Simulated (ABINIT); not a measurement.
**How the form of the self-energy moves the gap of CsPbCl3 (Pm-3m)**

How much does the gap of CsPbCl3 (Pm-3m) depend on the approximation to the self-energy?

Method: PBE and many-body steps on it, plane waves, in ABINIT 10.8.3.

## 1. The structure

The structure is cubic, space group Pm-3m (No. 221). Conventional cell: a = 5.605 Å, b = 5.605 Å, c = 5.605 Å, α = 90.00°, β = 90.00°, γ = 90.00°. Nearest to Cs lie 12 Cl at 3.96 Å. Nearest to Pb lie 6 Cl at 2.80 Å. Cl has 2 Pb at 2.80 Å and 4 Cs at 3.96 Å nearest. Farther neighbours and most contacts between anions are not listed.

The cell and positions come from the Crystallography Open Database and are kept as given unless a step says otherwise. Spin-orbit coupling is left out unless a step names it.

## 2. Empty states on the mesh, 2×2×2 mesh, 292 bands

This step: ABINIT 10.8.3; DFT, PBE, plane waves, norm-conserving pseudopotentials.

The sums over transitions need many empty states on a uniform mesh; this step solves for them.

run.abi reads:

```
acell 3*1.0 Angstrom
rprim 
  5.605000000000 0.000000000000 0.000000000000
  0.000000000000 5.605000000000 0.000000000000
  0.000000000000 0.000000000000 5.605000000000
ntypat 3
znucl 55 82 17
natom 5
typat 1 2 3 3 3
xred 
  0.000000000000 0.000000000000 0.000000000000
  0.500000000000 0.500000000000 0.500000000000
  0.500000000000 0.500000000000 0.000000000000
  0.000000000000 0.500000000000 0.500000000000
  0.500000000000 0.000000000000 0.500000000000
pp_dirpath "pseudos"
pseudos "Cs.upf, Pb.upf, Cl.upf"
ecut 25
ngkpt 2 2 2
nshiftk 1
shiftk 0 0 0
kptopt 1
chksymbreak 0
iscf -2
irdden 1
istwfk *1
nband 292
nbdbuf 26
tolwfr 1e-09
nstep 60
prtvol 0
indata_prefix "in"
outdata_prefix "out"
tmpdata_prefix "tmp"
```

Command:

```console
$ OMP_NUM_THREADS=1 mpirun -n 8 abinit run.abi > log
```

Numbers of over 12 decimals in the logs are rounded to 6 here.

The log of the run:

```text
.Version 10.8.3 of ABINIT. v10.8.2 released Aug 2026.

 Symmetries : space group Pm -3 m (#221); Bravais cP (primitive cubic)
[... echo of the input left out ...]
== DATASET  1 ==================================================================
-   mpi_nproc: 8, omp_nthreads: 1 (-1 if OMP is not activated)
-    --> not optimal distribution: autoparal keyword recommended in input file <--

--- !DatasetInfo
iteration_state: {dtset: 1, }
dimensions: {natom: 5, nkpt: 4, mband: 292, nsppol: 1, nspinor: 1, nspden: 1, mpw: 7123, }
cutoff_energies: {ecut:  25.0, pawecutdg:  -1.0, }
[...]
2.58694    2.58695    2.61413    2.61414    2.61415    2.63676    2.63678    2.63686
   2.64063    2.67509    2.67666    2.67780    2.68891    2.68906    2.69048    2.69878
   2.69889    2.69898    2.70028    2.70806
 prteigrs : prtvol=0 or 1, do not print more k-points.

== END DATASET(S) ==============================================================
================================================================================

 -outvars: echo values of variables after computation  --------
            nband         292
             nkpt           4
          spgroup         221
 [... the other variables as echoed above ...]

 Calculation completed.
```

It took 2.2 min on 8 MPI ranks of Intel Xeon 6975P-C (Granite Rapids), shared host; peak memory 0.84 GiB; 18 min of CPU time.

This step gave:

```
gap                                                           : 1.933 eV
k of the valence top                                          : 0.5, 0.5, 0.5
k of the conduction bottom                                    : 0.5, 0.5, 0.5
least direct gap                                              : 1.933 eV
k points computed                                             : 4
lowest point of the top converged band, above the valence top : 65.1620 eV
```

On this mesh the gap is 1.933 eV.

The density comes from a self-consistent run that is not shown.

## 3. Screening, 2×2×2 mesh, 266 bands, screening to 152.4 eV

The RPA dielectric matrix is built and inverted for each q.

This step: RPA screening on PBE, plane waves, norm-conserving pseudopotentials.

Edit run.abi of step 2 so:

```diff
@@ -23,10 +23,11 @@
 chksymbreak 0
-iscf -2
-irdden 1
 istwfk *1
-nband 292
-nbdbuf 26
-tolwfr 1e-09
-nstep 60
-prtvol 0
+occopt 1
+irdwfk 1
+optdriver 3
+nband 266
+ecuteps 5.6
+inclvkb 2
+awtr 1
+symchi 1
 indata_prefix "in"
```

The log of the run:

```text
.Version 10.8.3 of ABINIT. v10.8.2 released Aug 2026.

 Symmetries : space group Pm -3 m (#221); Bravais cP (primitive cubic)
[... echo of the input left out ...]
== DATASET  1 ==================================================================
-   mpi_nproc: 8, omp_nthreads: 1 (-1 if OMP is not activated)

--- !DatasetInfo
iteration_state: {dtset: 1, }
dimensions: {natom: 5, nkpt: 4, mband: 266, nsppol: 1, nspinor: 1, nspden: 1, mpw: 7123, }
cutoff_energies: {ecut:  25.0, pawecutdg:  -1.0, }
electrons: {nelect:   4.40000000E+01, charge:   0.00000000E+00, occopt:   1.00000000E+00, tsmear:   1.00000000E-02, }

 SCREENING: Calculation of the susceptibility and dielectric matrices

 Based on a program developped by R.W. Godby, V. Olevano, G. Onida, and L. Reining.
 Incorporated in ABINIT by V. Olevano, G.-M. Rignanese, and M. Torrent.
.Using double precision arithmetic ; gwpc =  8

[... cell and pseudopotentials left out ...]
--------------------------------------------------------------------------------

 ==== K-mesh for the wavefunctions ====
 Number of points in the irreducible wedge :     4
[... list of points left out ...]
 Together with 48 symmetry operations and time-reversal symmetry
 yields     8 points in the full Brillouin Zone.

 ==== Q-mesh for the screening function ====
 Number of points in the irreducible wedge :     4
[... list of points left out ...]
 Together with 48 symmetry operations and time-reversal symmetry
 yields     8 points in the full Brillouin Zone.

 setmesh: FFT mesh size selected  =    36x   36x   36
          total number of points  =        46656

 vcoul_init : cutoff-mode = AUXILIARY_FUNCTION
 q-points for optical limit:   1
     1)      0.000010    0.000020    0.000030

- screening: taking advantage of time-reversal symmetry
- Maximum band index for partially occupied states nbvw = 22
- Remaining bands to be divided among processors   nbcw = 244
- Number of bands treated by each node ~30

 Number of electrons calculated from density =   44.0000; Expected =   44.0000
 average of density, n =  0.037028
 r_s =    1.8612
 omega_plasma =   18.5618 [eV]

 calculating chi0 at frequencies [eV] :
  1    0.000000E+00    0.000000E+00
  2    0.000000E+00    1.856181E+01

--------------------------------------------------------------------------------
  q-point number  1        q = ( 0.000000, 0.000000, 0.000000) [r.l.u.]
--------------------------------------------------------------------------------
[... chi0 elements left out ...]
 For q-point:  0.000010 0.000020 0.000030
  dielectric constant =   7.1913
  dielectric constant without local fields =   8.2864

  Average fulfillment of the sum rule on Im[epsilon] for q-point    1 :     84.86  [%]
[... wings left out ...]
  q-point number  2        q = ( 0.500000, 0.000000, 0.000000) [r.l.u.]
--------------------------------------------------------------------------------
[... chi0 elements left out ...]
  Average fulfillment of the sum rule on Im[epsilon] for q-point    2 :     92.11  [%]

 [... 2 further q-points ...]
```

The job ended after 70 s (8 MPI ranks; peak memory 2.7 GiB).

This step gave:

* ε∞ with local fields, on this mesh, along the program's q direction: 7.191
* the same without local fields: 8.286
* plasma frequency: 18.56 eV
* plane waves in the screening matrix: 739

Local fields lower ε∞ by 13 %. On a Γ-centred mesh this coarse the value itself is usually too large, while a short band sum pulls it down.

## 4. G0W0, Godby-Needs plasmon pole

The self-energy is evaluated for the states that the input lists, and the levels follow from it, in one-shot runs by the linearised quasiparticle equation.

This step: G0W0 on PBE, plane waves, norm-conserving pseudopotentials.

Edit run.abi of step 3 so:

```diff
@@ -26,8 +26,17 @@
 irdwfk 1
-optdriver 3
+optdriver 4
 nband 266
+gwcalctyp 0
+ecutsigx 25
+symsigma 1
+nkptgw 2
+kptgw 
+  0.5000000000 0.5000000000 0.5000000000
+  0.0000000000 0.0000000000 0.0000000000
+bdgw 
+  19 25
+  20 25
 ecuteps 5.6
-inclvkb 2
-awtr 1
-symchi 1
+irdscr 1
+ppmodel 1
 indata_prefix "in"
```

The log of the run:

```text
.Version 10.8.3 of ABINIT. v10.8.2 released Aug 2026.

 Symmetries : space group Pm -3 m (#221); Bravais cP (primitive cubic)
[... echo of the input left out ...]
== DATASET  1 ==================================================================
-   mpi_nproc: 8, omp_nthreads: 1 (-1 if OMP is not activated)

--- !DatasetInfo
iteration_state: {dtset: 1, }
dimensions: {natom: 5, nkpt: 4, mband: 266, nsppol: 1, nspinor: 1, nspden: 1, mpw: 7123, }
cutoff_energies: {ecut:  25.0, pawecutdg:  -1.0, }
electrons: {nelect:   4.40000000E+01, charge:   0.00000000E+00, occopt:   1.00000000E+00, tsmear:   1.00000000E-02, }

 SIGMA: Calculation of the GW corrections

 Based on a program developped by R.W. Godby, V. Olevano, G. Onida, and L. Reining.
 Incorporated in ABINIT by V. Olevano, G.-M. Rignanese, and M. Torrent.
.Using double precision arithmetic ; gwpc =  8

[... cell and pseudopotentials left out ...]
--------------------------------------------------------------------------------

 ==== K-mesh for the wavefunctions ====
 Number of points in the irreducible wedge :     4
[... list of points left out ...]
 Together with 48 symmetry operations and time-reversal symmetry
 yields     8 points in the full Brillouin Zone.

 ==== Q-mesh for screening function ====
 Number of points in the irreducible wedge :     4
[... list of points left out ...]
 Together with 48 symmetry operations and time-reversal symmetry
 yields     8 points in the full Brillouin Zone.

 vcoul_init : cutoff-mode = AUXILIARY_FUNCTION
 q-points for optical limit:   1
     1)      0.000010    0.000020    0.000030
 setmesh: FFT mesh size selected  =    48x   48x   48
          total number of points  =       110592

 Number of electrons calculated from density =   44.0000; Expected =   44.0000
 average of density, n =  0.037028
 r_s =    1.8612
 omega_plasma =   18.5618 [eV]

 === KS Band Gaps ===
  >>>> For spin  1
   Minimum direct gap =   1.9335 [eV], located at k-point      :   0.5000  0.5000  0.5000
   Fundamental gap    =   1.9335 [eV], Top of valence bands at :   0.5000  0.5000  0.5000
                                       Bottom of conduction at :   0.5000  0.5000  0.5000
 SIGMA fundamental parameters:
 PLASMON POLE MODEL  1
 number of plane-waves for SigmaX                 7123
 number of plane-waves for SigmaC and W            739
 number of plane-waves for wavefunctions          7123
 number of bands                                   266
 number of independent spin polarizations            1
 number of spinorial components                      1
 number of k-points in IBZ                           4
 number of q-points in IBZ                           4
 number of symmetry operations                      48
 number of k-points in BZ                            8
 number of q-points in BZ                            8
 number of frequencies for dSigma/dE                 9
 frequency step for dSigma/dE [eV]                0.25
 number of omega for Sigma on real axis              0
 max omega for Sigma on real axis  [eV]           0.00
 zcut for avoiding poles [eV]                     0.10

 EPSILON^-1 parameters (SCR file):
 dimension of the eps^-1 matrix on file            739
 dimension of the eps^-1 matrix used               739
 number of plane-waves for wavefunctions          7123
 number of bands                                   266
 number of q-points in IBZ                           4
 number of frequencies                               2
 number of real frequencies                          1
 number of imag frequencies                          1

 matrix elements of self-energy operator (all in [eV])

 Perturbative Calculation

--- !SelfEnergy_ee
iteration_state: {dtset: 1, }
kpoint     : [   0.500,    0.500,    0.500, ]
spin       : 1
KS_gap     :    1.933
QP_gap     :    3.166
Delta_QP_KS:    1.232
data: !SigmaeeData |
     Band     E0 <VxcDFT>   SigX SigC(E0)      Z dSigC/dE  Sig(E)    E-E0       E
       19  -0.178 -14.256 -18.504   2.861   0.769  -0.300 -15.324  -1.067  -1.245
       20  -0.178 -14.256 -18.504   2.861   0.769  -0.300 -15.324  -1.067  -1.245
       21  -0.178 -14.256 -18.504   2.861   0.769  -0.300 -15.324  -1.067  -1.245
       22   2.026 -15.396 -17.861   1.417   0.788  -0.269 -16.222  -0.826   1.199
       23   3.959  -9.887  -6.509  -2.882   0.818  -0.222  -9.481   0.406   4.365
       24   3.959  -9.887  -6.509  -2.882   0.818  -0.222  -9.481   0.406   4.365
[...]
--- !SelfEnergy_ee
iteration_state: {dtset: 1, }
kpoint     : [   0.000,    0.000,    0.000, ]
spin       : 1
KS_gap     :    5.875
QP_gap     :    7.186
Delta_QP_KS:    1.311
data: !SigmaeeData |
     Band     E0 <VxcDFT>   SigX SigC(E0)      Z dSigC/dE  Sig(E)    E-E0       E
[...]
23   5.379  -6.339  -2.683  -3.364   0.840  -0.190  -6.094   0.245   5.624
       24   6.319  -6.633  -2.877  -3.260   0.841  -0.189  -6.216   0.416   6.735
       25   6.319  -6.633  -2.877  -3.260   0.841  -0.189  -6.216   0.416   6.735

== END DATASET(S) ==============================================================
================================================================================

 -outvars: echo values of variables after computation  --------
           etotal      0.0000000000E+00
            nband         266
             nkpt           4
          spgroup         221
 [... the other variables as echoed above ...]

 Calculation completed.
```

The job ended after 73 s (8 MPI ranks; peak memory 3.1 GiB).

This step gave:

- G0W0 gap on the points computed: 3.166 eV
- starting gap on the mesh: 1.933 eV
- k of the valence top: 0.5, 0.5, 0.5
- k of the conduction bottom: 0.5, 0.5, 0.5
- Z at the valence top: 0.788
- Z at the conduction bottom: 0.818
- least direct G0W0 gap on the computed points: 3.166 eV

The gap on the mesh goes from 1.93 eV to 3.17 eV, a correction of +1.23 eV.

## 5. G0W0, Hybertsen-Louie plasmon pole

Edit run.abi of step 4 so:

```diff
@@ -40,3 +40,3 @@
 irdscr 1
-ppmodel 1
+ppmodel 2
 indata_prefix "in"
```

The log of the run:

```text
.Version 10.8.3 of ABINIT. v10.8.2 released Aug 2026.

 Symmetries : space group Pm -3 m (#221); Bravais cP (primitive cubic)
[... echo of the input left out ...]
== DATASET  1 ==================================================================
-   mpi_nproc: 8, omp_nthreads: 1 (-1 if OMP is not activated)

--- !DatasetInfo
iteration_state: {dtset: 1, }
dimensions: {natom: 5, nkpt: 4, mband: 266, nsppol: 1, nspinor: 1, nspden: 1, mpw: 7123, }
cutoff_energies: {ecut:  25.0, pawecutdg:  -1.0, }
electrons: {nelect:   4.40000000E+01, charge:   0.00000000E+00, occopt:   1.00000000E+00, tsmear:   1.00000000E-02, }

 SIGMA: Calculation of the GW corrections

 Based on a program developped by R.W. Godby, V. Olevano, G. Onida, and L. Reining.
 Incorporated in ABINIT by V. Olevano, G.-M. Rignanese, and M. Torrent.
.Using double precision arithmetic ; gwpc =  8

[... cell and pseudopotentials left out ...]
--------------------------------------------------------------------------------

 ==== K-mesh for the wavefunctions ====
 Number of points in the irreducible wedge :     4
[... list of points left out ...]
 Together with 48 symmetry operations and time-reversal symmetry
 yields     8 points in the full Brillouin Zone.

 ==== Q-mesh for screening function ====
 Number of points in the irreducible wedge :     4
[... list of points left out ...]
 Together with 48 symmetry operations and time-reversal symmetry
 yields     8 points in the full Brillouin Zone.

 vcoul_init : cutoff-mode = AUXILIARY_FUNCTION
 q-points for optical limit:   1
     1)      0.000010    0.000020    0.000030
 setmesh: FFT mesh size selected  =    48x   48x   48
          total number of points  =       110592

 Number of electrons calculated from density =   44.0000; Expected =   44.0000
[...]
number of omega for Sigma on real axis              0
 max omega for Sigma on real axis  [eV]           0.00
 zcut for avoiding poles [eV]                     0.10

 EPSILON^-1 parameters (SCR file):
 dimension of the eps^-1 matrix on file            739
 dimension of the eps^-1 matrix used               739
 number of plane-waves for wavefunctions          7123
 number of bands                                   266
 number of q-points in IBZ                           4
 number of frequencies                               2
 number of real frequencies                          1
 number of imag frequencies                          1

 matrix elements of self-energy operator (all in [eV])

 Perturbative Calculation

--- !SelfEnergy_ee
iteration_state: {dtset: 1, }
kpoint     : [   0.500,    0.500,    0.500, ]
spin       : 1
KS_gap     :    1.933
QP_gap     :    3.200
Delta_QP_KS:    1.267
data: !SigmaeeData |
     Band     E0 <VxcDFT>   SigX SigC(E0)      Z dSigC/dE  Sig(E)    E-E0       E
       19  -0.178 -14.256 -18.504   2.558   0.813  -0.230 -15.630  -1.374  -1.551
       20  -0.178 -14.256 -18.504   2.558   0.813  -0.230 -15.630  -1.374  -1.551
       21  -0.178 -14.256 -18.504   2.558   0.813  -0.230 -15.630  -1.374  -1.551
[...]
--- !SelfEnergy_ee
iteration_state: {dtset: 1, }
kpoint     : [   0.000,    0.000,    0.000, ]
spin       : 1
KS_gap     :    5.875
QP_gap     :    7.359
Delta_QP_KS:    1.484
data: !SigmaeeData |
     Band     E0 <VxcDFT>   SigX SigC(E0)      Z dSigC/dE  Sig(E)    E-E0       E
[...]
24   6.319  -6.633  -2.877  -3.434   0.868  -0.153  -6.354   0.279   6.598
       25   6.319  -6.633  -2.877  -3.434   0.868  -0.153  -6.354   0.279   6.598

== END DATASET(S) ==============================================================
================================================================================

 -outvars: echo values of variables after computation  --------
           etotal      0.0000000000E+00
            nband         266
             nkpt           4
          spgroup         221
 [... the other variables as echoed above ...]

 Calculation completed.
```

The job ended after 78 s (8 MPI ranks; peak memory 2.9 GiB).

Numbers from this step:

| Quantity | Value |
| --- | --- |
| G0W0 gap on the points computed | 3.201 eV |
| starting gap on the mesh | 1.933 eV |
| k of the valence top | 0.5, 0.5, 0.5 |
| k of the conduction bottom | 0.5, 0.5, 0.5 |
| Z at the valence top | 0.826 |
| Z at the conduction bottom | 0.852 |
| least direct G0W0 gap on the computed points | 3.201 eV |

Against G0W0 in ABINIT (2×2×2 mesh, 266 bands, screening to 152.4 eV, Godby-Needs plasmon pole), the gap moves by +0.035 eV.

## 6. G0W0, von der Linden-Horsch plasmon pole

Edit run.abi of step 5 so:

```diff
@@ -40,3 +40,3 @@
 irdscr 1
-ppmodel 2
+ppmodel 3
 indata_prefix "in"
```

The log of the run:

```text
.Version 10.8.3 of ABINIT. v10.8.2 released Aug 2026.

 Symmetries : space group Pm -3 m (#221); Bravais cP (primitive cubic)
[... echo of the input left out ...]
== DATASET  1 ==================================================================
-   mpi_nproc: 8, omp_nthreads: 1 (-1 if OMP is not activated)

--- !DatasetInfo
iteration_state: {dtset: 1, }
dimensions: {natom: 5, nkpt: 4, mband: 266, nsppol: 1, nspinor: 1, nspden: 1, mpw: 7123, }
cutoff_energies: {ecut:  25.0, pawecutdg:  -1.0, }
[...]
Band     E0 <VxcDFT>   SigX SigC(E0)      Z dSigC/dE  Sig(E)    E-E0       E
[...]
24   6.319  -6.633  -2.877  -3.521   0.889  -0.125  -6.424   0.209   6.528
       25   6.319  -6.633  -2.877  -3.521   0.889  -0.125  -6.424   0.209   6.528

== END DATASET(S) ==============================================================
================================================================================

 -outvars: echo values of variables after computation  --------
           etotal      0.0000000000E+00
            nband         266
             nkpt           4
          spgroup         221
 [... the other variables as echoed above ...]

 Calculation completed.
```

Elapsed: 37 s, on 8 MPI ranks; peak memory 2.5 GiB; 4.8 min of CPU time.

This step gave:

```yaml
g0w0_gap_on_the_points_computed: 3.208 eV
starting_gap_on_the_mesh: 1.933 eV
k_of_the_valence_top: 0.5, 0.5, 0.5
k_of_the_conduction_bottom: 0.5, 0.5, 0.5
least_direct_g0w0_gap_on_the_computed_points: 3.208 eV
```

Against G0W0 in ABINIT (2×2×2 mesh, 266 bands, screening to 152.4 eV, Godby-Needs plasmon pole), the gap moves by +0.042 eV.

(Continued in part 2 of 3.)

[Paths, hosts, dates, memory and timing lines, banners, echoed tables and standing remarks are left out of the program output.]

[Logs are printed without paths, hosts, clocks, repeated set-up lines and the standing remarks that a program may print on its own settings, such as how far it seeks lower states.]

[Runs of the session that timed out or met a known fault of the program may be left out.]

[Hosts, paths, dates, database ids (printed as entryN), source tags and the programs' standing remarks are cut or masked in the printed files.]

[G0W0 gaps are taken among the corrected bands and points alone; a level outside them can change the order at an edge.]

[Where the unnamed code stands beside ABINIT at settings called matched, ABINIT's density can come from a denser mesh and the files from another edition; pairs whose starting gaps differed by over 0.03 eV were left out, so agreement reads better than it is.]
